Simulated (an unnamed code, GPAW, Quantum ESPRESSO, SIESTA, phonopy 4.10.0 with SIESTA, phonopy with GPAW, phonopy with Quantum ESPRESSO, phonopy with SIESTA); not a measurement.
# RbVS3 (Pm-3m): frozen phonons in the unit cell, part 2 of 2

Is this structure of RbVS3 (Pm-3m) stable at the zone centre, and do the programs agree?

Quantum ESPRESSO 7.5; DFT LDA, plane waves, GBRV ultrasoft pseudopotentials (first level; the others are named where they enter).

So far, highest optical zone-centre mode (no LO-TO term) (cm⁻¹): step 5 (from forces to phonons, Quantum ESPRESSO LDA (own cell)) 323; step 8 (force constants by phonopy, GPAW LDA (own cell)) 318.

The structure was built from a prototype and need not be the compound's stable phase.

**11. Forces on displaced atoms, SIESTA LDA DZP (own cell)**

forces.py reads:

```python
import os
import numpy as np
from ase.io import read, write
from ase.units import Rydberg
from ase.calculators.siesta import Siesta
from ase.calculators.siesta.parameters import Species
from glob import glob

def calculator(label):
    return Siesta(label='siesta', directory=label, command='mpirun -n 2 siesta < PREFIX.fdf > PREFIX.out', xc='PW92', basis_set='DZP',
                  energy_shift=0.005 * Rydberg, mesh_cutoff=800 * Rydberg, spin='non-polarized', pseudo_path=os.path.abspath('pseudo'), symlink_pseudos=True,
                  species=[Species(symbol=e, basis_set='DZP', pseudopotential=e + '.psml') for e in ['Rb', 'V', 'S']],
                  fdf_arguments={'kgrid.MonkhorstPack': ['8 0 0 0.0', '0 8 0 0.0', '0 0 8 0.0'], 'SCF.DM.Tolerance': 1e-6, 'MaxSCFIterations': 200, 'SCF.MustConverge': True,
                                 'ElectronicTemperature': '0.1 eV', 'SCF.Mixer.Weight': 0.2, 'SCF.Mixer.History': 8, 'Diag.ParallelOverK': True,
                                 'Grid.CellSampling': ['0.5 0.5 0.0', '0.5 0.0 0.5', '0.0 0.5 0.5']})

forces = []
for name in sorted(glob('POSCAR-*')):
    atoms = read(name, format='vasp')
    atoms.calc = calculator(name.replace('POSCAR', 'disp'))
    forces.append(atoms.get_forces())
    print(name, 'energy', round(atoms.get_potential_energy(), 6), 'eV  largest force', round(float(abs(forces[-1]).max()), 5), 'eV/A', flush=True)
np.save('forces.npy', np.array(forces))
```

POSCAR reads:

```
Rb V  S 
 1.0000000000000000
     4.6181467999999972    0.0000000000000000    0.0000000000000000
     0.0000000000000000    4.6181467999999972    0.0000000000000000
     0.0000000000000000    0.0000000000000000    4.6181467999999972
 Rb  V   S  
   1   1   3
Direct
  0.0000000000000000  0.0000000000000000  0.0000000000000000
  0.4999999999999999  0.4999999999999999  0.4999999999999999
  0.4999999999999999  0.4999999999999999  0.0000000000000000
  0.4999999999999999  0.0000000000000000  0.4999999999999999
  0.0000000000000000  0.4999999999999999  0.4999999999999999
```

displace.py reads:

```python
import phonopy
from phonopy.interface.calculator import read_crystal_structure, write_supercells_with_displacements

cell, info = read_crystal_structure('POSCAR', interface_mode='vasp')
ph = phonopy.Phonopy(cell, supercell_matrix=[1, 1, 1], primitive_matrix='P')
ph.generate_displacements(distance=0.02)
write_supercells_with_displacements('vasp', ph.supercell, ph.supercells_with_displacements)
ph.save('phonopy_disp.yaml')
print(len(ph.supercells_with_displacements), 'displaced supercells of', len(ph.supercell), 'atoms')
```

Started as:

```sh
> python displace.py
> python forces.py
```

Hardware: 2 MPI ranks of Arm Neoverse V1, shared host.

Numbers from this step:

```
net force left over, by displaced cell : 2.00e-5, 6.00e-4, 3.00e-5 eV/Å
```

The largest force components lie between 0.048 and 0.13 eV/Å.

**12. From forces to phonons, SIESTA LDA DZP (own cell)**

phonons.py reads:

```python
import numpy as np
import phonopy

ph = phonopy.load('phonopy_disp.yaml', produce_fc=False, is_nac=False)
f = np.load('forces.npy')
ph.forces = f - f.mean(axis=1, keepdims=True)
ph.produce_force_constants()
ph.symmetrize_force_constants()
ph.run_qpoints([[0, 0, 0]])
print('THz', np.round(ph.qpoints.frequencies[0], 3))
ph.set_irreps([0, 0, 0], degeneracy_tolerance=0.05)
ph.show_irreps()
```

Started as:

```sh
> python phonons.py
```

Worked out from the results:

- highest optical zone-centre mode (no LO-TO term): 328.3 cm⁻¹
- lowest optical zone-centre mode: -85.07 cm⁻¹

No LO-TO term; unit eigenvectors of the mass-weighted matrix. The modes at Γ (shares of kinetic energy by element, %) (negative means imaginary):

```
mode  frequency (cm⁻¹)  symmetry  Rb %  V %  S %
   1             -85.1       T1u     6   74   20
   2             -85.1       T1u     6   74   20
   3             -85.1       T1u     6   74   20
   4               0.0       T1u    37   22   41
   5               0.0       T1u    37   22   41
   6               0.0       T1u    37   22   41
   7             142.8       T1u    57    1   42
   8             142.8       T1u    57    1   42
   9             142.8       T1u    57    1   42
  10             156.7       T2u     0    0  100
  11             156.7       T2u     0    0  100
  12             156.7       T2u     0    0  100
  13             328.3       T1u     0    4   96
  14             328.3       T1u     0    4   96
  15             328.3       T1u     0    4   96
```

Displacements in mode 2 (-85.1 cm⁻¹), the largest set to 1:
```
Rb1 -0.07  0.13 -0.22
V2   0.33 -0.61  1.00
S3  -0.15  0.28 -0.08
S4  -0.15  0.05 -0.46
S5  -0.03  0.28 -0.46
```

Displacements in mode 14 (328.3 cm⁻¹), the largest set to 1:
```
Rb1  0.00  0.04  0.03
V2   0.00 -0.18 -0.13
S3   0.00 -0.41  0.71
S4   0.00  1.00 -0.29
S5   0.00 -0.41 -0.29
```

The highest optical mode goes from 323 cm⁻¹ in the first level to 328 cm⁻¹, in a cell 1.4 % larger.

**13. Side by side: Quantum ESPRESSO LDA GBRV ultrasoft 40 (own cell) and SIESTA LDA DZP (own cell)**

Worked out from the results:

```
root-mean-square difference : 22.59 cm⁻¹
largest difference          : 43.37 cm⁻¹
```

Optical modes, paired by symmetry label. Frequencies side by side, by row:

```
q (reciprocal lattice)  mode  Quantum ESPRESSO LDA GBRV ultrasoft 40 (own cell) (cm⁻¹)  SIESTA LDA DZP (own cell) (cm⁻¹)
                 0 0 0     1                                                     -41.7                            -85.07
                 0 0 0     2                                                     -41.7                            -85.07
                 0 0 0     3                                                     -41.7                            -85.07
                 0 0 0     7                                                     132.5                             142.8
                 0 0 0     8                                                     132.5                             142.8
                 0 0 0     9                                                     132.5                             142.8
                 0 0 0    10                                                     151.4                             156.7
                 0 0 0    11                                                     151.4                             156.7
                 0 0 0    12                                                     151.4                             156.7
                 0 0 0    13                                                       323                             328.3
                 0 0 0    14                                                       323                             328.3
                 0 0 0    15                                                       323                             328.3
```

The largest difference on the solved modes is 43.4 cm⁻¹, 13 % of the first level's highest frequency, on a mode that goes from 42i to 85i cm⁻¹.

**14. All levels side by side**

Results are set side by side.

Optical modes at the zone centre, no LO-TO term. Levels:

```
                                            level  volume (Å³/atom)  highest (cm⁻¹)  median (cm⁻¹)  lowest optical (cm⁻¹)  imaginary modes
Quantum ESPRESSO LDA GBRV ultrasoft 40 (own cell)             19.42             323            142                  -41.7                3
                          GPAW LDA 500 (own cell)             19.47           318.1          141.8                  -59.1                3
                        SIESTA LDA DZP (own cell)              19.7           328.3          149.7                  -85.1                3
```

The highest mode spans 318.1 to 328.3 cm⁻¹ over the rows.

**15. Results**

```
space group after relaxation                                                       : Pm-3m
highest and lowest optical mode, Quantum ESPRESSO LDA GBRV ultrasoft 40 (own cell) : 323 and -42 cm⁻¹
highest and lowest optical mode, GPAW LDA 500 (own cell)                           : 318 and -59 cm⁻¹
highest and lowest optical mode, SIESTA LDA DZP (own cell)                         : 328 and -85 cm⁻¹
highest optical zone-centre mode (no LO-TO term) (first level)                     : 323.0 cm⁻¹
```

What this shows: With Quantum ESPRESSO LDA the optical modes of RbVS3 at the zone centre run from 42i to 323 cm⁻¹, so the structure is a saddle point at this level. Each in its own relaxed cell, GPAW LDA 500 misses Quantum ESPRESSO LDA GBRV ultrasoft 40 by 2.8 %, and SIESTA LDA DZP, the farthest, misses it by 7.0 % of its highest frequency (root mean square). GPAW LDA 500 (own cell) and SIESTA LDA DZP (own cell) stand 4.7 % apart by the same measure. Imaginary modes count as negative numbers here; near zero a small change of the force constants moves a frequency far, so these shares overstate differences in soft modes and another measure could rank the levels otherwise. Every level has imaginary modes at the zone centre, so this structure is a saddle point. These are harmonic frequencies at zero temperature: anharmonic shifts and linewidths and thermal expansion are left out. In a metal the frequencies hang on the k mesh and the smearing, most of all near Kohn anomalies. The runs are without spin polarisation, although the cell has an odd electron count or an open d or f shell, so a magnetic state was not tested. The unnamed code's run uses PAW files made for PBE under another functional. The structure is a hypothetical one, built on a prototype. The electrons are smeared by 0.1 eV in the forces, which acts like an electron temperature; in a metal or semimetal, modes can move by several per cent with it and with the k mesh.

[Host names and launcher messages were left out of these logs when they were recorded.]

[Logs are printed without paths, hosts, clocks, repeated set-up lines and the standing remarks that a program may print on its own settings, such as how far it seeks lower states.]

[Hosts, paths, dates, database ids (printed as entryN), source tags and the programs' standing remarks are cut or masked in the printed files.]
